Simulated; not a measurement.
# Phonon-limited resistivity of NbInAu in the AlB2 type, part 2 of 3

Aim: how strongly do electrons couple to phonons in NbInAu in the AlB2 type, and what resistivity does that give?

DFT PBE, scalar-relativistic, plane waves, PAW; PAW set soft_1.

So far. Step 2 (Rough relaxation): The largest force is now zero by symmetry and the largest stress component 0.068 GPa. Step 3 (Relaxation): The largest force is now zero by symmetry and the largest stress component 0.0082 GPa. The relaxed cell has a = 4.681, c = 3.039 Å (conventional setting).

The structure was built from a prototype and need not be the compound's stable phase.

## (4) Tight relaxation

No force is left; the cell is relaxed once more with another smearing and tight thresholds.

Input file input.yaml:

```yaml
crystal:
  lattice:
    - [4.6807340244, 0.0, 0.0]
    - [-2.3403670122, 4.0536345735, 0.0]
    - [0.0, 0.0, 3.0389668589]
  atoms:
    - { symbol: Nb, position: [0.0, 0.0, 0.0] }
    - { symbol: In, position: [0.3333333333, 0.6666666667, 0.5] }
    - { symbol: Au, position: [0.6666666667, 0.3333333333, 0.5] }
kpoints:
  mp_grid: { grid: [6, 6, 10] }
hamiltonian:
  xc: pbe
  pseudopotentials: { kind: paw, paw: { folder: soft_1 } }
scf:
  occupations: { method: methfessel_paxton, width: 0.2 }
output:
  forces: true
  stress: true
  eigenvalues: true
relax:
  adjacent_minimum: "off"
  f_tol: 0.001
  max_steps: 60
  cell: { stress_tol: 0.01 }
```

Command:

```console
> dft run input.yaml --threads 4 --pin off --max-ram 12288MiB --backend cpu --events-out ev --progress --plain --runs-dir out
```

Numbers of over 12 decimals in the logs are rounded to 6 here.

The log of the run:

```text
[the first part of the log is left out]
  E_vxc        = -551.499575  (∫ρ·V_xc dr)
  E_paw        = -17022.159491  (= ΣΔE_a)
  E_vpaw       = -789.551884  (= ΣTr[D̂ρ^β])
  E_aug_tail   = 0.001789  (compensation charges beyond the density's cutoff)
  E_ewald      = -5311.366495
  E_smearing   = -0.005720  (= −TS)
  E_closure    = 0.000000  (closes the sum)
  Σ components = -23301.269136   (vs F -23301.269136, Δ=0.00e0)
[...]
--- Stress (GPa, compression-positive) ---
        0.000329       0.000000       0.000000
       -0.000000       0.000329       0.000000
        0.000000       0.000000      -0.000608
  P = ⅓ Tr σ = 0.0000 GPa (0.000 kbar)
--- Band table (eV; the first three rows and the last of 42) ---
[...]
--- Relaxed structure (4 steps of the walk, 4 accepted, 1 SCFs on fresh bases) ---
[...]
cell:  # Å, volume = 57.6391 Å³
    - [4.683126, 0.0, 0.0]
    - [-2.341563, 4.055706, 0.0]
    - [0.0, 0.0, 3.034692]
  atoms:
    - { symbol: Nb, position: [0, 0, 0.0] }
    - { symbol: In, position: [0.333333, 0.666667, 0.500000] }
    - { symbol: Au, position: [0.666667, 0.333333, 0.500000] }
```

The job ended after 9.4 s (4 threads of Arm Neoverse V1, shared host; peak memory 0.45 GiB).

The steps of the relaxation:

```csv
step,energy less that of the first step (eV),largest force component (eV/Å),pressure (GPa),volume (Å³)
1,0.0000,0.0000,-0.03,57.66
2,0.0000,0.0000,0.11,57.59
3,0.0000,0.0000,-0.06,57.66
4,-0.0001,0.0000,0.00,57.64
5,-0.0001,0.0000,0.00,57.64
```

The log counts 1 steps on a newly chosen plane-wave basis, not all of them marked here; energy and pressure can jump at such steps.

```csv
"conventional cell, symmetrised",before,after,change
a (Å),4.681,4.683,+0.1 %
b (Å),4.681,4.683,+0.1 %
c (Å),3.039,3.035,-0.1 %
volume (Å³/atom),19.22,19.21,-0.0 %
```

The relaxed structure:

```cif
data_structure
_symmetry_space_group_name_H-M 'P 1'
_symmetry_Int_Tables_number 1
_cell_length_a 4.6831
_cell_length_b 4.6831
_cell_length_c 3.0347
_cell_angle_alpha 90.000
_cell_angle_beta 90.000
_cell_angle_gamma 120.000
_cell_volume 57.64
loop_
_atom_site_label
_atom_site_type_symbol
_atom_site_fract_x
_atom_site_fract_y
_atom_site_fract_z
_atom_site_occupancy
Nb1 Nb 0.00000 0.00000 0.00000 1
In2 In 0.33333 0.66667 0.50000 1
Au3 Au 0.66667 0.33333 0.50000 1
```

Numbers from this step:

| Item | Value |
| --- | --- |
| pressure | 1.62e-5 GPa |
| volume per atom | 19.21 Å³/atom |

The largest force is now zero by symmetry and the largest stress component 6.1e-4 GPa, small enough for phonons.

## (5) Phonons by linear response: q 2×2×2, k 4×4×6

Couplings are defined for a stable lattice alone, so phonons come first.

Input file input.yaml:

```yaml
crystal:
  lattice:
    - [4.6831259005, 0.0, 0.0]
    - [-2.3415629502, 4.055705999, 0.0]
    - [0.0, 0.0, 3.0346917947]
  atoms:
    - { symbol: Nb, position: [0.0, 0.0, 0.0] }
    - { symbol: In, position: [0.3333333333, 0.6666666667, 0.5] }
    - { symbol: Au, position: [0.6666666667, 0.3333333333, 0.5] }
kpoints:
  mp_grid: { grid: [4, 4, 6] }
hamiltonian:
  xc: pbe
  pseudopotentials: { kind: paw, paw: { folder: soft_1 } }
scf:
  occupations: { method: methfessel_paxton, width: 0.2 }
output:
  eigenvalues: true
phonons:
  method: dfpt
  qmesh: [2, 2, 2]
  temperatures: { t_max: 1000, t_step: 50 }
  qpath:
    path:
      - [[0.0, 0.0, 0.0], [0.5, 0.0, 0.0], [0.33333333, 0.33333333, 0.0], [0.0, 0.0, 0.0], [0.0, 0.0, 0.5], [0.5, 0.0, 0.5], [0.33333333, 0.33333333, 0.5], [0.0, 0.0, 0.5]]
      - [[0.5, 0.0, 0.5], [0.5, 0.0, 0.0]]
      - [[0.33333333, 0.33333333, 0.5], [0.33333333, 0.33333333, 0.0]]
    npoints: 10
```

The log of the run:

```text
[...]
Crystal: 3 atoms, lattice volume = 57.639 Å³
Basis set: ecut = 420 eV, 1121 PW (Γ), exchange–correlation on 64×64×48 points (8 copies of the dense FFT grid, shifted against one another)
Bands: 27, of which v1, the nominal top of the filled ones, is band 23 counted from 1 (22 counted from 0)
Symmetry: 12 space group operations
k-points: 16 of 96 (time reversal used)
[...]
SCF iter   1: F=—  HF=-23310.886977 eV  |F-HF|=—  |Δ(HF+E_count)|=         —  Δρ=2.76e-1  dr2=9.56e1  ethr=3.10e-3  ⟨swp⟩=4.9  Hψ=1517  notcnv=0
[...]
SCF iter  13: F=-23301.274418 eV  HF=-23301.274418 eV  |F-HF|=7.28e-12  |Δ(HF+E_count)|=  3.64e-12  S|Δr|=    0.00e0  Δρ=2.39e-8  dr2=3.39e-13  ethr=1.00e-12  ⟨swp⟩=5.8  Hψ=1833  notcnv=0
SCF 1 converged in 13 iterations: F = -23301.274418 eV  dr2 = 3.39e-13
[...]
phonons: the bands overlap, so this run is a metal and interpolates without the dipole-dipole term. If the crystal is really an insulator or semiconductor, its LO-TO splitting is missing
NSCF: frozen V_eff on 16 k-points
[...]
DFPT response loops at q = (0, 0, 0) (fractional): preconditioner auto → Kerker (q_TF=auto, 2.618 Å⁻¹) (partly filled bands, converged f_vac=0.000); β = 1.00, the filter's whole step (`scf.mixing.beta` (0.50) is not read by the response loops under this deck's `scf.mixing.preconditioner`; to damp them name `kerker` or `kerker_dos`, under which they read `scf.mixing.beta`, and type it under 1.00, their step now; both keys bind the ground state too); Broyden in place of MSR1
[...]
SCF converged after 13 iterations
Stability not checked: this state was not tested for a lower state beside it, because cold or Methfessel-Paxton smearing, or corrected tetrahedra, fill the levels in a way that the test cannot read (fill_not_monotonic; see scf.lower_state_search)
Free energy (F): -23301.274418 eV
[...]
Internal energy: -23301.266169 eV  (E = F + TS)
E sigma→0 (E₀):  -23301.272356 eV
Entropy (-TS):   -0.008249 eV (-2.750 meV/atom)
Fermi energy:    16.859963 eV
Step filling:    the computed levels leave a gap of 0.0852 eV = 0.4 smearing widths at the electron count; against every level under it full and every level over it empty, smearing changes F+E_penalty+E_count by -0.423 meV and its σ→0 estimate by +1.639 meV
[...]
--- Band table (eV; the first three rows and the last of 16) ---
  k-point 0: bands = [... 19 lower, 14.6627, 14.6627, 15.0197, 17.8722, 18.6846, 18.6846, 20.7064, 20.7064]
  k-point 1: bands = [... 19 lower, 15.3325, 15.3325, 15.7170, 17.7433, 17.7433, 18.1309, 21.1071, 21.9748]
  k-point 2: bands = [... 19 lower, 15.9535, 16.4911, 16.4911, 16.9214, 16.9214, 19.0926, 19.7292, 21.4244]
  k-point 15: bands = [... 19 lower, 14.7521, 14.9835, 15.7266, 16.0023, 17.8210, 19.2320, 19.4967, 20.2131]
--- Phonons (Γ-DFPT): 6 representative perturbations + reference (Σ response iterations 18) ---
  ASR residual: 5.657e-5 → 0.000e0 eV/Å²; symmetrization residual: 2.343e-5 eV/Å²
  ASR residual per site (eV/Å²): 5.66e-5 2.76e-5 6.73e-6
  Γ frequencies (cm⁻¹): 0.00 0.00 0.00 34.08 110.82 125.07 125.07 186.16 186.16
--- Phonons (arbitrary-q DFPT): 4 irreducible q on the 2×2×2 mesh ---
  q = [0.0000, 0.0000, 0.0000] (star 1, of the zone-centre solve; hermiticity 4.49e-6, symmetrization 2.27e-10): -0.00 -0.00 0.00 34.08 110.82 125.07 125.07 186.16 186.16
  q = [0.0000, 0.0000, -0.5000] (star 1, 6 solved perturbations in 132 linear systems a pass and spin channel, the states on 28 of 96 k-point pairs; hermiticity 2.17e-6, symmetrization 1.71e-9): 67.24 70.41 70.41 108.81 143.90 156.74 156.74 180.01 180.01
  q = [0.0000, -0.5000, 0.0000] (star 3, 9 solved perturbations on 28 of 96 k-point pairs; hermiticity 8.08e-5, symmetrization 2.06e-5): 40.88 43.03 59.45 88.30 99.23 106.00 125.97 173.78 198.94
[...]
sum rule: each row above includes the acoustic sum rule's correction from the zone centre's row sums; it moved no ω² by more than (0.41 cm⁻¹)²
  mesh force constants: q→R imaginary residual 1.60e-17; ASR residual 5.657e-5 → 0.000e0 eV/Å²; symmetrization residual 6.217e-15 eV/Å²
  interpolated dispersion: 93 rows × 9 modes
  density of states and harmonic sums: on the 16×16×20 q-mesh, interpolated from the force constants of a 2×2×2 supercell (no non-analytic term)
  largest difference from the sums on the solved wave vectors: F 8.31e-2 eV, S 1.15e-4 and C_V 3.23e-5 eV/K
  zero-point energy: 0.062812 eV/cell   skipped modes (ω ≤ 0): 3   left out of the sums: 6.51e-5 of the cell's modes: C_V's classical limit lies that fraction below 3 k_B per atom; for a crystal, a wire or a layer, F and S can be off by more, and a phonons.interpolated_qmesh denser along its periods is the remedy for the sampling
```

It took 42 s on 4 threads; peak memory 0.54 GiB; 2.6 min of CPU time.

This step gave:

| Item | Value |
| --- | --- |
| zero point energy | 0.06281 eV/cell |
| share of imaginary modes in the plain interpolation between solved wavevectors | 0 |
| highest frequency, solved or plainly interpolated | 198.9 cm⁻¹ |
| Debye temperature (second moment) | 229 K |

Solved on the 2×2×2 mesh alone; all other wavevectors are interpolated. Phonon branches along the path, in cm⁻¹:

```csv
point,branch 1,branch 2,branch 3,branch 4,branch 5,branch 6,branch 7,branch 8,branch 9
Γ,0,0,0,34,111,125,125,186,186
halfway,28,33,44,75,106,114,116,183,193
M,41,43,59,88,99,106,126,174,199
halfway,39,43,59,88,99,100,134,178,195
K,37,46,60,85,98,98,141,184,188
halfway,29,37,47,84,104,110,116,184,193
Γ,0,0,0,34,111,125,125,186,186
halfway,52,54,54,85,124,140,140,184,184
A,67,70,70,109,144,157,157,180,180
halfway,62,62,73,104,130,157,170,174,180
L,51,52,78,100,121,158,167,177,181
halfway,45,54,78,104,120,159,160,176,185
H,40,54,78,108,118,154,160,177,187
halfway,58,60,74,104,127,158,170,171,182
A,67,70,70,109,144,157,157,180,180
jump to L,51,52,78,100,121,158,167,177,181
halfway,48,62,75,91,104,130,147,175,193
M,41,43,59,88,99,106,126,174,199
jump to H,40,54,78,108,118,154,160,177,187
halfway,42,64,77,92,110,116,157,178,188
K,37,46,60,85,98,98,141,184,188
```

The phonon branches as a text plot (rows in cm⁻¹):

```
    195 |  ******  ****                              ****
    186 |***     **  *********          *****     ***    ********
    178 |   ****** **         *************************  *  ***
    170 |                          ****      **        ** **
    162 |                        ** ************* **     *  *
    153 |                     ******     **    **** *    *   *
    145 |         *          *  **              ** * *    *   ***
    137 |       ** *        * **  **           *    * *    *
    128 |*    **    *   **** *      *        **      * **   *
    120 | ** *        ***   *        ********     *   *  *
    112 |** **       *******    ***       *    *** **  * ****
    104 |  ******   ***       **   ******* ****      *  * ** ***
     95 |      ******        *                    *** ***   * ***
     87 |   ******** *                               ** *    ** *
     79 |                            ********     *  *   **   *
     70 |             *     *  ******        ***** ** *    **  *
     62 |  *  *****        * ***   **        **    *** **  * *  *
     54 |    *     **        *       ********     **  *  **   *
     46 | * * *********   * *          *** **       ***** ***  **
     37 |************* *** *              *              *   ****
     29 |  *         **   *
     21 |***          *** *
     12 |              **
      4 |*              **
         Γ    M   K      Γ       A    L   H     A|L     M|H     K
```

Among the solved wavevectors the lowest mode, translations apart, is 34.1 cm⁻¹, so these are real on this k mesh.

## (6) Electron–phonon run: q 2×2×2, k 4×4×6, scattering 8×8×8

A first run on coarse meshes.

input.yaml: that of step 5 with these lines changed.

```diff
@@ -28 +28,6 @@
     npoints: 10
+  electrical_resistivity:
+    mesh: [8, 8, 8]
+    temperatures: [20.0, 50.0, 77.0, 100.0, 150.0, 200.0, 300.0, 400.0, 600.0, 800.0]
+  superconductivity: { mesh: [8, 8, 8], eliashberg_equations: false }
+  electron_occupations: "off"
```

The log of the run:

```text
[...]
Crystal: 3 atoms, lattice volume = 57.639 Å³
Basis set: ecut = 420 eV, 1121 PW (Γ), exchange–correlation on 64×64×48 points (8 copies of the dense FFT grid, shifted against one another)
Bands: 27, of which v1, the nominal top of the filled ones, is band 23 counted from 1 (22 counted from 0)
Symmetry: 12 space group operations
k-points: 16 of 96 (time reversal used)
[...]
SCF iter   1: F=—  HF=-23310.886977 eV  |F-HF|=—  |Δ(HF+E_count)|=         —  Δρ=2.76e-1  dr2=9.56e1  ethr=3.10e-3  ⟨swp⟩=4.9  Hψ=1517  notcnv=0
[...]
SCF iter  13: F=-23301.274418 eV  HF=-23301.274418 eV  |F-HF|=7.28e-12  |Δ(HF+E_count)|=  3.64e-12  S|Δr|=    0.00e0  Δρ=2.39e-8  dr2=3.39e-13  ethr=1.00e-12  ⟨swp⟩=5.8  Hψ=1833  notcnv=0
SCF 1 converged in 13 iterations: F = -23301.274418 eV  dr2 = 3.39e-13
[...]
SCF iter   1: F=—  HF=-23310.886977 eV  |F-HF|=—  |Δ(HF+E_count)|=         —  Δρ=2.76e-1  dr2=9.56e1  ethr=3.10e-3  ⟨swp⟩=4.9  Hψ=1517  notcnv=0
[...]
SCF iter  13: F=-23301.274418 eV  HF=-23301.274418 eV  |F-HF|=3.64e-12  |Δ(HF+E_count)|=  3.64e-12  S|Δr|=    0.00e0  Δρ=2.38e-8  dr2=3.46e-13  ethr=1.00e-12  ⟨swp⟩=2.1  Hψ=857  notcnv=0
SCF 2 converged in 13 iterations: F = -23301.274418 eV  dr2 = 3.46e-13
[...]
SCF converged after 13 iterations
[...]
Free energy (F): -23301.274418 eV
[...]
Internal energy: -23301.266169 eV  (E = F + TS)
E sigma→0 (E₀):  -23301.272356 eV
Entropy (-TS):   -0.008249 eV (-2.750 meV/atom)
Fermi energy:    16.859963 eV
[...]
--- Band table (eV; the first three rows and the last of 16) ---
  k-point 0: bands = [... 19 lower, 14.6627, 14.6627, 15.0197, 17.8722, 18.6846, 18.6846, 20.7064, 20.7064]
  k-point 1: bands = [... 19 lower, 15.3325, 15.3325, 15.7170, 17.7433, 17.7433, 18.1309, 21.1071, 21.9748]
  k-point 2: bands = [... 19 lower, 15.9535, 16.4911, 16.4911, 16.9214, 16.9214, 19.0926, 19.7292, 21.4244]
  k-point 15: bands = [... 19 lower, 14.7521, 14.9835, 15.7266, 16.0023, 17.8210, 19.2320, 19.4967, 20.2131]
[...]
ASR residual: 1.089e-5 → 0.000e0 eV/Å²; symmetrization residual: 1.034e-6 eV/Å²
  ASR residual per site (eV/Å²): 6.60e-6 6.03e-6 1.09e-5
  Γ frequencies (cm⁻¹): 0.00 0.00 0.00 34.08 110.82 125.06 125.06 186.16 186.16
--- Phonons (arbitrary-q DFPT): 4 irreducible q on the 2×2×2 mesh ---
[...]
interpolated dispersion: 93 rows × 9 modes
[...]
--- Electrical resistivity: potentials and phonons of a 2×2×2 supercell ---
  scattering by harmonic phonons alone, with no dipole-dipole term; scattering by other electrons, impurities, surfaces and spin disorder is left out, and so is spin–orbit coupling
  the resistivity is that of a variational response, whose dependence on the energy is improved iteratively
  at the Fermi level of each mesh (of a tensor a third of its trace):
           mesh   spin    states/(eV spin)  plasma energy (eV)         λ      λ_tr    ħω_log (meV)
          8×8×8                     1.5568              3.3780    0.8389    0.8539           9.083
          4×4×4                    21.6850              3.1246    5.5426    9.2108          14.029
  resistivity on the deck's mesh, µΩ·cm:
     T (K)       trace/3  mesh converged            xx            yy            zz    lowest order   relaxation time
     20.00     8.1592e-1              no     9.0001e-1     9.0001e-1     6.4773e-1        1.2847e0         8.2983e-1
     50.00      8.6714e0              no      8.7832e0      8.7832e0      8.4477e0        9.8694e0          8.2111e0
     77.00      1.7606e1              no      1.8012e1      1.8012e1      1.6794e1        1.9002e1          1.6699e1
    100.00      2.5211e1              no      2.5979e1      2.5979e1      2.3674e1        2.6789e1          2.3969e1
    150.00      4.1210e1              no      4.2874e1      4.2874e1      3.7882e1        4.3307e1          3.9284e1
    200.00      5.6578e1              no      5.9186e1      5.9186e1      5.1361e1        5.9305e1          5.3994e1
    300.00      8.6076e1              no      9.0655e1      9.0655e1      7.6917e1        9.0107e1          8.2223e1
    400.00      1.1407e2              no      1.2063e2      1.2063e2      1.0096e2        1.1963e2          1.0903e2
    600.00      1.6656e2              no      1.7728e2      1.7728e2      1.4512e2        1.7587e2          1.5937e2
    800.00      2.1575e2              no      2.3126e2      2.3126e2      1.8473e2        2.2969e2          2.0672e2
  mean free path at 20 K (of a tensor a third of its trace): 308 nm by what each carries, 167 by the Fermi surface alone
  Hall coefficient in a weak field at 20 K (a third of the trace): 1.475e-10 m³/C (how far it moves between the two finest meshes is not known); by each state's relaxation time: 1.532e-10 m³/C; by a constant relaxation time: -5.990e-11 m³/C
[...]
the resistivity times a path that all electrons share, by the Fermi surface of the deck's mesh alone (a third of the trace): 1.352e-15 Ω·m²
  not converged in the mesh (λ; λ_tr; the resistivity at 20 K by 84.35 %; the resistivity at 50 K by 44.71 %; the resistivity at 77 K by 44.85 %; the resistivity at 100 K by 42.64 %; the resistivity at 150 K by 39.56 %; the resistivity at 200 K by 36.97 %; the resistivity at 300 K by 37.73 %; the resistivity at 400 K by 40.56 %; the resistivity at 600 K by 47.01 %; the resistivity at 800 K by 52.68 %): between neighb [...]
  vibrations of 8 cells: unjudged by the run; compare a larger repeat
  the changes of the potential over all sites missed a rigid shift's by 0.00 % (the site terms' by 0.02 %)
  between the force constants' wavevectors the phonons are obtained by Fourier interpolation alone: phonons.electron_occupations is off
--- Superconductivity: potentials and phonons of a 2×2×2 supercell ---
  pairing by harmonic phonons, in the closed forms alone; spin fluctuations are left out, and so is spin–orbit coupling
           mesh         λ    ħω_log (meV)  μ* declared at (meV)
          8×8×8    0.8389           9.083               11.388
          4×4×4    5.5426          14.029               15.863
  λ by the species' shares of the modes' patterns: Nb 0.3097, In 0.1826, Au 0.3466
  transition temperature on the deck's mesh (K), isotropic and anisotropic, restricted to the Fermi surface (FSR) and over the full bandwidth (FBW), and the last with the density of states resolved in a narrower window:
        μ*   McMillan   Allen–Dynes      iso. FSR      iso. FBW    aniso. FSR    aniso. FBW  narrow window
      0.08      6.106         6.459             -             -             -             -              -
      0.10      5.427         5.710             -             -             -             -              -
      0.12      4.770         4.997             -             -             -             -              -
      0.13      4.452         4.654             -             -             -             -              -
      0.14      4.141         4.321             -             -             -             -              -
      0.16      3.543         3.685             -             -             -             -              -
      0.20      2.460         2.544             -             -             -             -              -
  not judged without the Eliashberg equations: between neighbouring meshes, the two finest first, λ moves by 560.67 %
  vibrations of 8 cells: unjudged by the run; compare a larger repeat
[...]
```

It took 79 s on 4 threads; peak memory 0.8 GiB.

Numbers from this step:

- resistivity at 300 K: 86.08 μΩ cm, mean of the axes
- coupling constant λ: 0.8389
- density of states at the Fermi level: 1.557 states/eV a spin and cell
- log mean phonon energy ħω_log: 9.083 meV
- transport coupling constant λ_tr: 0.7666, 0.7666, 1.028 (xx, yy, zz)
- Drude plasma energy: 3.135, 3.135, 3.818 eV (xx, yy, zz)
- resistivity times mean free path: 14.61, 14.61, 11.35 × 10⁻¹⁶ Ω m² (xx, yy, zz)
- second-moment phonon energy ħω₂: 11.39 meV

Resistivity, by row:

```csv
T (K),ρ_xx (μΩ cm),ρ_yy,ρ_zz,"ρ by Ziman's lowest order, mean","ρ by relaxation times, mean",within 2 % of the coarser mesh
20,0.9,0.9,0.6477,1.285,0.8298,no
50,8.783,8.783,8.448,9.869,8.211,no
77,18.01,18.01,16.79,19,16.7,no
100,25.98,25.98,23.67,26.79,23.97,no
150,42.87,42.87,37.88,43.31,39.28,no
200,59.19,59.19,51.36,59.3,53.99,no
300,90.66,90.66,76.92,90.11,82.22,no
400,120.6,120.6,101,119.6,109,no
600,177.3,177.3,145.1,175.9,159.4,no
800,231.3,231.3,184.7,229.7,206.7,no
```

By its own test the run is not converged in the mesh. λ = 0.839 and 86.1 μΩ cm at 300 K. The run's own test puts 38 % between its two finest meshes on the component of the resistivity at 300 K that moves most, so it is not converged. By the run's own test λ moves by 561 % between its two finest scattering meshes.

(Continued in part 3 of 3.)

[Logs are printed without paths, hosts, clocks, repeated set-up lines and the standing remarks that a program may print on its own settings, such as how far it seeks lower states.]

[Hosts, paths, dates, database ids (printed as entryN), source tags and the programs' standing remarks are cut or masked in the printed files.]
